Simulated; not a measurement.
# CH2 on Ag(100), ontop start, 2x2 cell: work function, bands and core levels, part 3 of 3

Wanted: core-level shifts and unfolded surface bands for CH2 on Ag(100), ontop start, 2x2 cell. Spin–orbit coupling is left out of the bands throughout.

DFT, PBE, plane-wave PAW, scalar-relativistic; PAW set soft_1.

So far. Step 2 (The clean face): At the Fermi level the DOS is 1.37 states/eV a cell. Step 4 (Bands by layer): The largest force component on a free atom is 0.001 eV/Å, so the atoms are at rest for these settings too. At the Fermi level the DOS is 7.01 states/eV a cell.

## (9) Constant-energy maps

System of this step: Ag20H2C. The cell holds 23 atoms: 2 H, 1 C and 20 Ag. Cell: a = 5.869 Å, b = 5.869 Å, c = 25.870 Å, α = 90.0°, β = 90.0°, γ = 90.0°. It derives from Ag. How the cell was made: adsorbate; added: CH2; site: ontop; coverage 0.25 monolayer; cell: 2x2; on one face. Regions: ad, 3 atoms (2 H and 1 C); L1, 4 atoms (4 Ag); L2, 4 atoms (4 Ag); L3, 4 atoms (4 Ag); rest, 8 atoms (8 Ag). Vacuum lies along c.

Analysers record intensity over the zone at fixed energy, so the same weights are taken on a square grid of wave vectors.

input.yaml

```yaml
crystal:
  lattice:
    - [5.8689862838, 0.0, 0.0]
    - [0.0, 5.8689862838, 0.0]
    - [0.0, 0.0, 25.87]
  atoms:
    - { symbol: H, position: [0.1562390833, 0.0, 0.7129537143] }
    - { symbol: H, position: [0.846204452, 0.0, 0.7131102161] }
    - { symbol: C, position: [0.0009904974, 0.0, 0.6893365781] }
    - { symbol: Ag, position: [-8.65817e-05, 0.0, 0.6109658565] }
    - { symbol: Ag, position: [0.4999347562, 0.0, 0.6069063094] }
    - { symbol: Ag, position: [8.07981e-05, 0.5, 0.6141575797] }
    - { symbol: Ag, position: [0.5000582463, 0.5, 0.6075538341] }
    - { symbol: Ag, position: [0.2466769276, 0.250731862, 0.5305512499] }
    - { symbol: Ag, position: [0.7533429631, 0.2507047234, 0.5305636567] }
    - { symbol: Ag, position: [0.2466769276, 0.749268138, 0.5305512499] }
    - { symbol: Ag, position: [0.7533429631, 0.7492952766, 0.5305636567] }
    - { symbol: Ag, position: [0.0, 0.0, 0.450328566] }
    - { symbol: Ag, position: [0.5, 0.0, 0.450328566] }
    - { symbol: Ag, position: [0.0, 0.5, 0.450328566] }
    - { symbol: Ag, position: [0.5, 0.5, 0.450328566] }
    - { symbol: Ag, position: [0.25, 0.25, 0.37011983] }
    - { symbol: Ag, position: [0.75, 0.25, 0.37011983] }
    - { symbol: Ag, position: [0.25, 0.75, 0.37011983] }
    - { symbol: Ag, position: [0.75, 0.75, 0.37011983] }
    - { symbol: Ag, position: [0.0, 0.0, 0.289911094] }
    - { symbol: Ag, position: [0.5, 0.0, 0.289911094] }
    - { symbol: Ag, position: [0.0, 0.5, 0.289911094] }
    - { symbol: Ag, position: [0.5, 0.5, 0.289911094] }
kpoints:
  mp_grid: { grid: [6, 6, 1] }
scf:
  occupations: { method: fermi_dirac, width: 0.05 }
  n_extra_bands: 26
hamiltonian:
  xc: pbe
  pseudopotentials: { kind: paw, paw: { folder: soft_1 } }
output:
  forces: true
  write_potential: true
  volumetric_format: []
  eigenstates:
    kpoints:
      - [-0.2404558, -0.2404558, 0.0]
      - [-0.1370846, -0.2404558, 0.0]
      - [-0.0337132, -0.2404558, 0.0]
      - [0.0696582, -0.2404558, 0.0]
      - [0.1730294, -0.2404558, 0.0]
      - [0.2764008, -0.2404558, 0.0]
      # [... 161 more points ...]
      - [-0.1033714, 0.0, 0.0]
      - [0.0, 0.0, 0.0]
    e_range: [-3.0, 1.5]
    unfold:
      supercell_matrix: [[2, 0, 0], [0, 2, 0], [0, 0, 1]]
      layers:
        axis: 3
        edges: [0.135292, 0.429357, 0.429457, 0.568958, 0.569058, 0.867727]
efield:
  axis: 3
  dipole_correction: true
```

Command:

```bash
dft run input.yaml --threads 8 --pin off --max-ram 40960MiB --backend cuda --events-out ev --progress --plain --runs-dir out
```

Elapsed: 23 s, on 1 × NVIDIA GB200 with 8 threads of Arm Neoverse V2, shared host; peak memory 12 GiB; 2.1 min of CPU time.

This step gave:

```
free energy             : -152089.0393 eV
energy at zero smearing : -152089.0100 eV
smearing term TS        : 0.05854 eV
Fermi energy            : 4.060 eV
```

A(k, E = +0.00 eV), top over kx and ky. Zero: Fermi level; centre [0, 0, 0]; axes [1, 0, 0], [0, 1, 0].

Ten even steps from '0' (0.065 eV⁻¹) to '9' (0.755 eV⁻¹):
```
2433625443245423445263342
3100154345422245434510013
1000114365943495634110001
4100233545844485453320014
4111254445422245444521114
4533452323355533232543354
3112134433223223344312113
1212612222100012222162121
2243162134111114312613422
4367310101233321010137634
3372423332312132333242733
2533222322210122232223352
1235111211000001121115321
2533222322210122232223352
3372423332312132333242733
4367310101233321010137634
2243162134111114312613422
1212612222100012222162121
3112134433223223344312113
4533452323355533232543354
4111254445422245444521114
4100233545844485453320014
1000114365943495634110001
3100154345422245434510013
2433625443245423445263342
```
Columns: kx (Å⁻¹) from -1.33 to 1.33; rows upwards: ky (Å⁻¹) from -1.33 to 1.33.

A(k, E = -0.50 eV), top over kx and ky. Zero: Fermi level; centre [0, 0, 0]; axes [1, 0, 0], [0, 1, 0].

Ten even steps from '0' (0.10 eV⁻¹) to '9' (1.02 eV⁻¹):
```
1000021313100013131200001
0000002141233321412000000
1211221026798976201221121
2011021254634364521201102
1000021231322231321200001
2000003012000002103000002
0211120010012100100211120
3101100100123210010011013
0102401000012100001042010
0211021011000001101201120
4135110000001000000115314
1143200001011101000023411
1363310001122211000133631
1143200001011101000023411
4135110000001000000115314
0211021011000001101201120
0102401000012100001042010
3101100100123210010011013
0211120010012100100211120
2000003012000002103000002
1000021231322231321200001
2011021254634364521201102
1211221026798976201221121
0000002141233321412000000
1000021313100013131200001
```
Columns: kx (Å⁻¹) from -1.33 to 1.33; rows upwards: ky (Å⁻¹) from -1.33 to 1.33.

Levels are drawn here with a half width of 0.15 eV, so heights of A(k,E) don't compare between steps with other widths.

In the map at +0.00 eV the intensity peaks 1.13 Å⁻¹ from the map's centre (the map runs past the first zone), and 66 % of the points pass 30 % of that peak; the grid step of 0.11 Å⁻¹ is coarse against sharp contours.

## (10) Outcome

| Item | Value |
| --- | --- |
| work function | 4.36 eV (other face 4.29 eV) |
| change from the clean face | +0.16 eV |
| Ag 4d centre of the filled part above −10 eV, from the plotted curve, layer 1 | -4.01 eV |
| Ag 4d centre of the filled part above −10 eV, from the plotted curve, layer 3 | -4.21 eV |
| Ag core shifts among the listed atoms, from the last listed one | -0.12 to +0.00 eV |

The Fermi level of CH2 on Ag(100), ontop start, 2x2 cell lies 4.36 eV (other face 4.29 eV) below the vacuum, a change of +0.16 eV from the clean face. Only the strongest levels a point were stored, too few to count surface states. After relaxation C3 stands 2.06 Å above the top layer, bonded to 1 Ag atom at 2.03 Å. The bare lower face differs from the lower face of the clean 1×1 slab by 0.08 eV, a measure of the error from mesh and slab. Core shifts by the Z+1 route: Ag -0.12 to +0.00 eV. At 21.2 eV the valence spectrum has its highest listed peak within 10.8 eV at 3.5 eV (Ag 4d). At 1486.7 eV the valence spectrum has its highest listed peak within 13 eV at 3.5 eV (Ag 4d). The shell named is the one with most of the intensity, cross sections included, not always the one with most states there. Spin–orbit coupling is left out, which matters for the heavy atoms here. The slab's own atoms span 8.4 Å, so bulk bands appear as a few quantum-well levels, and states of the two faces can mix.

[Logs are printed without paths, hosts, clocks, repeated set-up lines and the standing remarks that a program may print on its own settings, such as how far it seeks lower states.]

[Hosts, paths, dates, database ids (printed as entryN), source tags and the programs' standing remarks are cut or masked in the printed files.]

[Maps of the electrostatic potential energy from the program leave out the sawtooth potential of an applied field or a dipole correction, so their vacuum need not be flat; work functions include it.]
